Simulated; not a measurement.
## The stack of 1T-SnS2 under 1T-PtSe2, shifted by a third of the diagonal under a gate

How does the stack of 1T-SnS2 under 1T-PtSe2, shifted by a third of the diagonal take up charge from its gate?

Program: an electronic-structure code. Level of theory: plane-wave DFT, PBE-D3(BJ), built-in PAW. Results are calculated unless marked as measured.

## (1) The starting structure

The cell holds 6 atoms: 2 S, 1 Sn, 2 Se and 1 Pt. Its edges and angles: a = 3.725 Å, b = 3.725 Å, c = 45.233 Å, α = 90.0°, β = 90.0°, γ = 120.0°. Regions: layer 1: 1T-SnS2, 3 atoms (2 S and 1 Sn); layer 2: 1T-PtSe2, 3 atoms (2 Se and 1 Pt). Vacuum lies along c.

Coordinates:

```cif
data_structure
_symmetry_space_group_name_H-M 'P 1'
_symmetry_Int_Tables_number 1
_cell_length_a 3.7250
_cell_length_b 3.7250
_cell_length_c 45.2329
_cell_angle_alpha 90.000
_cell_angle_beta 90.000
_cell_angle_gamma 120.000
_cell_volume 543.55
loop_
_atom_site_label
_atom_site_type_symbol
_atom_site_fract_x
_atom_site_fract_y
_atom_site_fract_z
_atom_site_occupancy
S1 S 0.66667 0.33333 0.42115 1
Sn2 Sn 0.00000 0.00000 0.44122 1
S3 S 0.33333 0.66667 0.46128 1
Se4 Se 0.00000 0.00000 0.52871 1
Pt5 Pt 0.33333 0.66667 0.55378 1
Se6 Se 0.66667 0.33333 0.57885 1
```

## (2) Relaxing the slab

The starting cell is a guess, so the in-plane lattice and the atoms are relaxed first, with the slab cut off from its images along the normal.

Input file input.yaml:

```yaml
crystal:
  lattice:
    - [3.725, 0.0, 0.0]
    - [-1.8625, 3.2259446291, 0.0]
    - [0.0, 0.0, 45.2328846396]
  atoms:
    - { symbol: S, position: [0.6666666667, 0.3333333333, 0.4211537723] }
    - { symbol: Sn, position: [0.0, 0.0, 0.4412184538] }
    - { symbol: S, position: [0.3333333333, 0.6666666667, 0.4612831353] }
    - { symbol: Se, position: [0.0, 0.0, 0.5287119545] }
    - { symbol: Pt, position: [0.3333333333, 0.6666666667, 0.553779091] }
    - { symbol: Se, position: [0.6666666667, 0.3333333333, 0.5788462277] }
  periodic: [true, true, false]
kpoints:
  mp_grid: { grid: [12, 12, 1] }
hamiltonian:
  xc: pbe
  dispersion: d3bj
scf:
  occupations: { method: fermi_dirac, width: 0.05 }
  convergence: { dr2_threshold: 1.0e-09 }
relax:
  f_tol: 0.004
  max_steps: 90
  cell: {}
output:
  write_potential: true
  write_density: true
  volumetric_format: npy
```

Command:

```bash
dft run input.yaml --threads 4 --pin off --max-ram 12288MiB --backend cpu --events-out ev --progress --plain --runs-dir out
```

Numbers of over 12 decimals in the logs are rounded to 6 here.

Output:

```text
Warning: relax.cell: scf.convergence.dr2_threshold = 1e-9 eV is looser than the 2.04404413495e-10 eV advised for a relaxation that steers and ends on the stress (1e-10 eV for each atom of the cell: 6, times the square of relax.cell.stress_2d_tol = 0.05 N/m over 17.1 Å (the atoms' height at the walk's start and 5 Å past either face), 2.918e-2 GPa, over a crystal's default 0.05). What an SCF threshold leaves in a stress goes as its square root, and in the free energy as the threshold itself, and one threshold admits the most on a small cell: [figures from the program's tests cut] Set scf.convergence.dr2_threshold to 2.04404413495e-10 eV or tighter. [rest of the remark cut]
Engine: dft, aarch64-unknown-linux-gnu
Pseudopotentials: kind: paw
Pseudopotential: S, paw, valence charge 6, recommended cutoff 420 eV (normal), S.paw
Pseudopotential: Sn, paw, valence charge 14, recommended cutoff 420 eV (normal), Sn.paw
Pseudopotential: Se, paw, valence charge 16, recommended cutoff 420 eV (normal), Se.paw
Pseudopotential: Pt, paw, valence charge 18, recommended cutoff 420 eV (normal), Pt.paw
Functional definition: PBE
  parameter kappa = 0.804
  parameter beta = 0.066725
  exchange = pbe_x(kappa = kappa, mu = beta*pi^2/3)
  correlation = pbe_c(beta = beta)
Crystal: 6 atoms, lattice volume = 543.547 Å³
Basis set: ecut = 420 eV, 10675 PW (Γ), exchange–correlation on 50×50×640 points (8 copies of the dense FFT grid, shifted against one another)
Bands: 46, of which v1, the nominal top of the filled ones, is band 38 counted from 1 (37 counted from 0)
Symmetry: 6 space group operations
Space group: P3m1 (ITA 156), of the structure as read, at distance tolerance 8.2e-5 Å
k-points: 19 of 144 (time reversal used)
Non-local potential: S, projectors of the file, l = 0: 2, l = 1: 2, l = 2: 2
Non-local potential: Sn, projectors of the file, l = 0: 2, l = 1: 2, l = 2: 2, l = 3: 2
Non-local potential: Se, projectors of the file, l = 0: 2, l = 1: 2, l = 2: 3, l = 3: 1
Non-local potential: Pt, projectors of the file, l = 0: 3, l = 1: 2, l = 2: 2, l = 3: 1
PAW form: soft (Blöchl's): semilocal exchange-correlation on the pseudo side does not see the compensation charge
PAW one-centre angular grid: S, 110 points (default); XC on 64 Gauss nodes
PAW one-centre angular grid: Sn, 590 points (default); XC on 64 Gauss nodes
PAW one-centre angular grid: Se, 590 points (default); XC on 64 Gauss nodes
PAW one-centre angular grid: Pt, 590 points (default); XC on 64 Gauss nodes
Initial density: superposition of atomic densities (neutral atoms: chi_scale 0, normalization atom), corrected by the library's trained network
Initial wavefunctions: pseudopotential atomic-orbital guess
Functional: x = pbe(κ = 0.804, μ = 0.219515), c = pbe(β = 0.066725)
SCF iter   1: F=—  HF=-31290.033231 eV  |F-HF|=—  |Δ(HF+E_count)|=         —  Δρ=1.84e-3  dr2=4.77e-2  ethr=1.77e-3  ⟨swp⟩=18.3  Hψ=6369  notcnv=0  defer=10
preconditioner: auto → Resta (q_TF=auto, 1.966 Å⁻¹)  ε∞=1.7  [insulator: Δε(μ)=1.201 eV  Ē_g=13.506 eV  σ=0.050 eV  W_gap=1.00  n_scr=46 (ndim 8)  ℏωp=11.0 eV  f_vac=0.762  D(μ)=0.00/eV (n_scr^D=0)  ε∞_Penn≈1.7  vacuum switching on, ρ_ref=1.3e-2 e/Å³]
SCF iter   2: F=—  HF=-31290.031540 eV  |F-HF|=—  |Δ(HF+E_count)|=   1.69e-3  Δρ=1.35e-3  dr2=7.78e-2  ethr=6.27e-5  ⟨swp⟩=3.9  Hψ=2164  notcnv=0  defer=40
SCF iter   3: F=—  HF=-31290.027621 eV  |F-HF|=—  |Δ(HF+E_count)|=   3.92e-3  Δρ=8.71e-4  dr2=3.89e-2  ethr=6.27e-5  ⟨swp⟩=3.6  Hψ=1433  notcnv=0  defer=40
SCF iter   4: F=—  HF=-31290.024605 eV  |F-HF|=—  |Δ(HF+E_count)|=   3.02e-3  Δρ=3.98e-4  dr2=7.00e-3  ethr=5.12e-5  ⟨swp⟩=1.8  Hψ=1178  notcnv=0  defer=41
SCF iter   5: F=—  HF=-31290.024193 eV  |F-HF|=—  |Δ(HF+E_count)|=   4.13e-4  Δρ=1.44e-4  dr2=3.71e-4  ethr=9.21e-6  ⟨swp⟩=2.8  Hψ=1281  notcnv=0  defer=41
SCF iter   6: F=—  HF=-31290.024242 eV  |F-HF|=—  |Δ(HF+E_count)|=   4.98e-5  Δρ=5.49e-5  dr2=1.50e-5  ethr=4.88e-7  ⟨swp⟩=3.1  Hψ=1573  notcnv=0  defer=41
SCF iter   7: F=—  HF=-31290.024231 eV  |F-HF|=—  |Δ(HF+E_count)|=   1.10e-5  Δρ=2.66e-5  dr2=6.33e-6  ethr=1.97e-8  ⟨swp⟩=3.4  Hψ=1917  notcnv=0  defer=41
SCF iter   8: F=—  HF=-31290.024306 eV  |F-HF|=—  |Δ(HF+E_count)|=   7.49e-5  Δρ=1.43e-5  dr2=2.21e-6  ethr=8.33e-9  ⟨swp⟩=3.2  Hψ=1620  notcnv=0  defer=41
SCF iter   9: F=—  HF=-31290.024306 eV  |F-HF|=—  |Δ(HF+E_count)|=   2.07e-7  Δρ=4.08e-6  dr2=8.87e-8  ethr=2.90e-9  ⟨swp⟩=2.7  Hψ=1273  notcnv=0  defer=41
SCF iter  10: F=—  HF=-31290.024306 eV  |F-HF|=—  |Δ(HF+E_count)|=   1.23e-7  Δρ=1.31e-6  dr2=1.07e-8  ethr=1.17e-10  ⟨swp⟩=3.3  Hψ=1910  notcnv=0  defer=41
SCF iter  11: F=—  HF=-31290.024306 eV  |F-HF|=—  |Δ(HF+E_count)|=   2.91e-8  Δρ=4.43e-7  dr2=1.12e-9  ethr=1.40e-11  ⟨swp⟩=2.9  Hψ=1695  notcnv=0  defer=41
SCF iter  12: F=-31290.024306 eV  HF=-31290.024306 eV  |F-HF|=6.15e-10  |Δ(HF+E_count)|=   8.53e-9  Δρ=1.14e-7  dr2=6.17e-11  ethr=1.32e-12  ⟨swp⟩=12.3  Hψ=6469  notcnv=0
SCF 1 converged in 12 iterations: F = -31290.024306 eV  dr2 = 6.17e-11
  greatest PAW one-centre occupation: 1.000 electrons in one spin orbital (limit 2), on the Pt atom at site 4 (counted from 0), in its partial waves of l = 0
relax step   1: F+E_penalty+E_count = -31290.02430609 eV  Δ(F+E_penalty+E_count) = +0.000e0 eV  max|allowed force component| = 5.750e0 eV/Å  Δτ_max = 0.0000 Å  P = +29.378 N/m  Ω = 543.547 Å³  fix = [c, alpha, beta]  reactions: c +0.000 N/m  (12 SCF iters, accepted)
Crystal: 6 atoms, lattice volume = 555.108 Å³
Basis set: ecut = 420 eV, 10903 PW (Γ), exchange–correlation on 50×50×640 points (8 copies of the dense FFT grid, shifted against one another)
Initial density: handed on by an earlier stage of this run
Initial wavefunctions: those handed on with the density
iter 1 solved again at ethr=2.85e-4 eV; its pass at ethr=3.10e-3 eV (dr2=2.17e-1 eV) is discarded
SCF iter   1: F=—  HF=-31292.420388 eV  |F-HF|=—  |Δ(HF+E_count)|=         —  Δρ=4.78e-3  dr2=2.13e-1  ethr=2.85e-4  ⟨swp⟩=4.2  Hψ=6165  notcnv=0
preconditioner: auto → Resta (q_TF=auto, 1.959 Å⁻¹)  ε∞=1.7  [insulator: Δε(μ)=1.157 eV  Ē_g=13.057 eV  σ=0.050 eV  W_gap=1.00  n_scr=58 (ndim 8)  ℏωp=10.9 eV  f_vac=0.757  D(μ)=0.00/eV (n_scr^D=0)  ε∞_Penn≈1.7  vacuum switching on, ρ_ref=1.2e-2 e/Å³]
SCF iter   2: F=—  HF=-31292.389567 eV  |F-HF|=—  |Δ(HF+E_count)|=   3.08e-2  Δρ=2.80e-3  dr2=1.49e-1  ethr=2.81e-4  ⟨swp⟩=5.6  Hψ=2090  notcnv=0  defer=14
SCF iter   3: F=—  HF=-31292.392970 eV  |F-HF|=—  |Δ(HF+E_count)|=   3.40e-3  Δρ=2.33e-3  dr2=2.21e-1  ethr=1.97e-4  ⟨swp⟩=4.6  Hψ=1693  notcnv=0  defer=33
[...]
SCF iter  13: F=-31293.336571 eV  HF=-31293.336571 eV  |F-HF|=9.68e-10  |Δ(HF+E_count)|=  2.76e-10  Δρ=1.53e-7  dr2=7.52e-10  ethr=1.32e-12  ⟨swp⟩=9.9  Hψ=6529  notcnv=0
SCF 3 converged in 13 iterations: F = -31293.336571 eV  dr2 = 7.52e-10
relax step   3: F+E_penalty+E_count = -31293.33657147 eV  Δ(F+E_penalty+E_count) = -9.617e-1 eV  max|allowed force component| = 1.607e0 eV/Å  Δτ_max = 0.1953 Å  P = +1.828 N/m  Ω = 554.911 Å³  energy of the carried Pulay correction = -1.102e-3 eV  fix = [c, alpha, beta]  reactions: c +0.000 N/m  (13 SCF iters, accepted)
[...]
relax step   4: F+E_penalty+E_count = -31293.62394580 eV  Δ(F+E_penalty+E_count) = -2.874e-1 eV  max|allowed force component| = 3.144e-1 eV/Å  Δτ_max = 0.1942 Å  P = -0.809 N/m  Ω = 547.726 Å³  energy of the carried Pulay correction = -4.078e-4 eV  fix = [c, alpha, beta]  reactions: c -0.000 N/m  (11 SCF iters, accepted)
[...]
relax step   5: F+E_penalty+E_count = -31293.68671148 eV  Δ(F+E_penalty+E_count) = -6.277e-2 eV  max|allowed force component| = 4.928e-2 eV/Å  Δτ_max = 0.1925 Å  P = -1.179 N/m  Ω = 542.493 Å³  energy of the carried Pulay correction = +1.034e-4 eV  fix = [c, alpha, beta]  reactions: c -0.000 N/m  (14 SCF iters, accepted)
[...]
relax step   6: F+E_penalty+E_count = -31293.69070393 eV  Δ(F+E_penalty+E_count) = -3.992e-3 eV  max|allowed force component| = 1.977e-1 eV/Å  Δτ_max = 0.0511 Å  P = -0.137 N/m  Ω = 532.101 Å³  energy of the carried Pulay correction = +1.133e-3 eV  fix = [c, alpha, beta]  reactions: c -0.000 N/m  (11 SCF iters, accepted)
[...]
relax step   7: F+E_penalty+E_count = -31293.69575601 eV  Δ(F+E_penalty+E_count) = -5.052e-3 eV  max|allowed force component| = 4.067e-2 eV/Å  Δτ_max = 0.0378 Å  P = +0.306 N/m  Ω = 533.375 Å³  energy of the carried Pulay correction = +1.006e-3 eV  fix = [c, alpha, beta]  reactions: c +0.000 N/m  (10 SCF iters, accepted)
[...]
relax step   8: F+E_penalty+E_count = -31293.69598558 eV  Δ(F+E_penalty+E_count) = -2.296e-4 eV  max|allowed force component| = 4.704e-3 eV/Å  Δτ_max = 0.0103 Å  P = -0.014 N/m  Ω = 534.194 Å³  energy of the carried Pulay correction = +9.244e-4 eV  fix = [c, alpha, beta]  reactions: c -0.000 N/m  (10 SCF iters, accepted)
[...]
relax step   9: F+E_penalty+E_count = -31293.69599280 eV  Δ(F+E_penalty+E_count) = -7.220e-6 eV  max|allowed force component| = 6.086e-4 eV/Å  Δτ_max = 0.0021 Å  P = +0.001 N/m  Ω = 534.188 Å³  energy of the carried Pulay correction = +9.249e-4 eV  fix = [c, alpha, beta]  reactions: c +0.000 N/m  (8 SCF iters, accepted)
Initial wavefunctions: pseudopotential atomic-orbital guess (no wavefunctions were taken with the density)
iter 1 solved again at ethr=1.85e-7 eV; its pass at ethr=3.10e-3 eV (dr2=1.41e-4 eV) is discarded
SCF iter   1: F=—  HF=-31293.695335 eV  |F-HF|=—  |Δ(HF+E_count)|=         —  Δρ=1.25e-5  dr2=1.34e-7  ethr=1.85e-7  ⟨swp⟩=5.9  Hψ=9620  notcnv=0
SCF iter   2: F=—  HF=-31293.695473 eV  |F-HF|=—  |Δ(HF+E_count)|=   1.38e-4  Δρ=6.28e-6  dr2=3.62e-8  ethr=1.76e-10  ⟨swp⟩=4.7  Hψ=2741  notcnv=0
SCF iter   3: F=—  HF=-31293.695473 eV  |F-HF|=—  |Δ(HF+E_count)|=   5.00e-8  Δρ=1.81e-6  dr2=1.18e-7  ethr=4.76e-11  ⟨swp⟩=2.9  Hψ=1793  notcnv=0  recentre
SCF iter   4: F=—  HF=-31293.695473 eV  |F-HF|=—  |Δ(HF+E_count)|=   6.19e-9  Δρ=1.12e-6  dr2=2.75e-8  ethr=4.76e-11  ⟨swp⟩=2.6  Hψ=1257  notcnv=0
SCF iter   5: F=-31293.695473 eV  HF=-31293.695473 eV  |F-HF|=3.64e-11  |Δ(HF+E_count)|=  4.73e-10  Δρ=2.84e-7  dr2=6.14e-10  ethr=1.32e-12  ⟨swp⟩=15.6  Hψ=7869  notcnv=0
SCF 10 converged in 5 iterations: F = -31293.695473 eV  dr2 = 6.14e-10
relax step  10: F+E_penalty+E_count = -31293.69547283 eV  Δ(F+E_penalty+E_count) = +5.200e-4 eV  max|allowed force component| = 6.274e-4 eV/Å  Δτ_max = 0.0000 Å  P = -0.031 N/m  Ω = 534.188 Å³  fix = [c, alpha, beta]  reactions: c -0.000 N/m  stress off target by 3.09e-2 N/m on what of the cell is left free  SCF on the basis re-selected at this cell (its energy is not comparable with the rows above)  (5 SCF iters)
basis re-selected at this cell: Δ(F+E_penalty+E_count) = +5.200e-4 eV, ΔP = -0.032 N/m vs the last step (what re-selecting the basis moved, of the pressure what is left beyond the Pulay correction that the steps carried, after the strain that the cell walked since its last selection, with what the two solves' SCF thresholds leave and, on support functions, any second-order correction that the steps lacked; it is no m [...]
WARN: The output density's exchange-correlation potential varies sharply where the density is thin. Do not read a vacuum level from v_tot or v_xc, or from such a field of the output density. On a cell that repeats whose density bears no net charge and no dipole along the vacuum's axis use v_es (v_loc + v_h of the components); under efield.dipole_correction with no amplitude use v_es + v_field, which holds any externa [...]
SCF converged after 5 iterations
Free energy (F): -31293.695473 eV
Harris-Foulkes:  -31293.695473 eV  (|F-HF|=3.64e-11)
Internal energy: -31293.694788 eV  (E = F + TS)
E sigma→0 (E₀):  -31293.695130 eV
Entropy (-TS):   -0.000685 eV (-0.114 meV/atom)
Fermi energy:    -5.363384 eV
--- Per-component energies (eV) ---
  E_band       = -2309.193644
  E_kinetic    = 1273.910148
  E_local      = -363798.708590  (includes V_loc(G=0)·N_el)
  E_nonlocal   = -963.985239
  E_hartree    = 181087.380114
  E_xc         = -1044.677788
  E_vxc        = -767.615841  (∫ρ·V_xc dr)
  E_paw        = -18620.702239  (= ΣΔE_a)
  E_vpaw       = -227.552206  (= ΣTr[D̂ρ^β])
  E_aug_tail   = -0.000972  (compensation charges beyond the density's cutoff)
  E_ewald      = 170775.017834
  E_disp       = -1.928056  (pairwise vdW)
  E_smearing   = -0.000685  (= −TS)
  E_closure    = -0.000000  (closes the sum)
  Σ components = -31293.695473   (vs F -31293.695473, Δ=0.00e0)
--- Forces (eV/Å), atoms counted from 1 ---
  atom   1  S      0.00000000    -0.00000000    -0.00038638
  atom   2  Sn     0.00000000    -0.00000000     0.00062704
  atom   3  S      0.00000000     0.00000000     0.00015862
  atom   4  Se     0.00000000     0.00000000    -0.00007560
  atom   5  Pt    -0.00000000     0.00000000    -0.00028279
  atom   6  Se     0.00000000    -0.00000000    -0.00004288
  max |Σ_I F_I| component: 1.99e-6 eV/Å
--- 2D stress c σ (N/m, compression-positive) ---
       -0.030870       0.000000      -0.000000
       -0.000000      -0.030870       0.000000
       -0.000000       0.000000      -0.000000
  P = ½ c Tr σ = -0.0309 N/m
--- Band table (eV; the first three rows and the last of 19) ---
  k-point 0: bands = [... 34 lower, -6.9019, -6.1378, -5.7157, -5.7157, -4.1981, -2.9781, -2.7512, -2.7512, ... 4 higher]
  k-point 1: bands = [... 34 lower, -6.8311, -6.0302, -5.7093, -5.7041, -3.9790, -3.2360, -2.8663, -2.5875, ... 4 higher]
  k-point 2: bands = [... 34 lower, -6.8103, -5.9808, -5.7745, -5.6624, -4.1244, -3.7719, -3.0755, -2.0624, ... 4 higher]
  k-point 18: bands = [... 34 lower, -7.3990, -7.2184, -6.7323, -6.6934, -4.2981, -3.9702, -3.7013, -0.6984, ... 4 higher]
  the weakly bound empty levels are not read free of the cell's end (no_gap_told)
--- Relaxed structure (9 steps of the walk, 9 accepted, 1 SCFs on fresh bases) ---
  F+E_penalty+E_count = -31293.69547283 eV   max|allowed force component| = 6.274e-4 eV/Å   (the final SCF, on the basis selected at the relaxed cell)
  cell:  # Å, volume = 534.1883 Å³
    - [3.692791, 0, 0]
    - [-1.846395, 3.198051, 0]
    - [0, 0, 45.2328846396]
  atoms:
    - { symbol: S, position: [0.666667, 0.333333, 0.402745] }
    - { symbol: Sn, position: [0, 0, 0.435275] }
    - { symbol: S, position: [0.333333, 0.666667, 0.467993] }
    - { symbol: Se, position: [0, 0, 0.530314] }
    - { symbol: Pt, position: [0.333333, 0.666667, 0.559588] }
    - { symbol: Se, position: [0.666667, 0.333333, 0.589078] }
```

The job ended after 2.1 min (4 threads of Arm Neoverse V2, shared host; peak memory 1.2 GiB).

The steps of the relaxation:

| step | energy less that of the first step (eV) | largest force component (eV/Å) | volume (Å³) |
| --- | --- | --- | --- |
| 1 | 0.0000 | 5.7496 | 543.55 |
| 2 | -2.3506 | 3.4356 | 555.11 |
| 3 | -3.3123 | 1.6072 | 554.91 |
| 4 | -3.5996 | 0.3144 | 547.73 |
| 5 | -3.6624 | 0.0493 | 542.49 |
| 6 | -3.6664 | 0.1977 | 532.10 |
| 7 | -3.6715 | 0.0407 | 533.38 |
| 8 | -3.6717 | 0.0047 | 534.19 |
| 9 | -3.6717 | 0.0006 | 534.19 |
| 10* | -3.6712 | 0.0006 | 534.19 |

Relaxation steps marked * repeat the geometry before them on a plane-wave basis chosen anew for their cell, so energy and pressure can jump there.

Forces are held to the 6 operations that the run works with; a distortion that breaks them can't arise in this run.

| cell as run | before | after | change |
| --- | --- | --- | --- |
| a (Å) | 3.725 | 3.693 | -0.9 % |
| b (Å) | 3.725 | 3.693 | -0.9 % |

The atoms that moved most (Å, along periodic axes as changes of fractional coordinates times the final cell, across vacuum about the mean position):

| atom | dx | dy | dz | length |
| --- | --- | --- | --- | --- |
| S1 | 0.000 | 0.000 | -0.833 | 0.833 |
| Se6 | 0.000 | 0.000 | 0.463 | 0.463 |
| S3 | 0.000 | 0.000 | 0.304 | 0.304 |
| Sn2 | 0.000 | 0.000 | -0.269 | 0.269 |
| Pt5 | 0.000 | 0.000 | 0.263 | 0.263 |
| Se4 | 0.000 | 0.000 | 0.072 | 0.072 |

The relaxed structure:

```xyz
6
Lattice="3.6928 0.0000 0.0000 -1.8464 3.1981 0.0000 0.0000 0.0000 45.2329" Properties=species:S:1:pos:R:3
S     1.8464    1.0660   18.2173
Sn    0.0000    0.0000   19.6887
S     0.0000    2.1320   21.1687
Se    0.0000    0.0000   23.9876
Pt    0.0000    2.1320   25.3118
Se    1.8464    1.0660   26.6457
```

This step gave:

```
energy at zero smearing : -31293.6951 eV
```

The lattice constant a goes from 3.725 to 3.693 Å.

[end of part 1 of 4]

[Logs are printed without paths, hosts, clocks, repeated set-up lines and the standing remarks that a program may print on its own settings, such as how far it seeks lower states.]

[Hosts, paths, dates, database ids (printed as entryN), source tags and the programs' standing remarks are cut or masked in the printed files.]

[Maps of the electrostatic potential energy from the program leave out the sawtooth potential of an applied field or a dipole correction, so their vacuum need not be flat; planar profiles and work functions include it.]
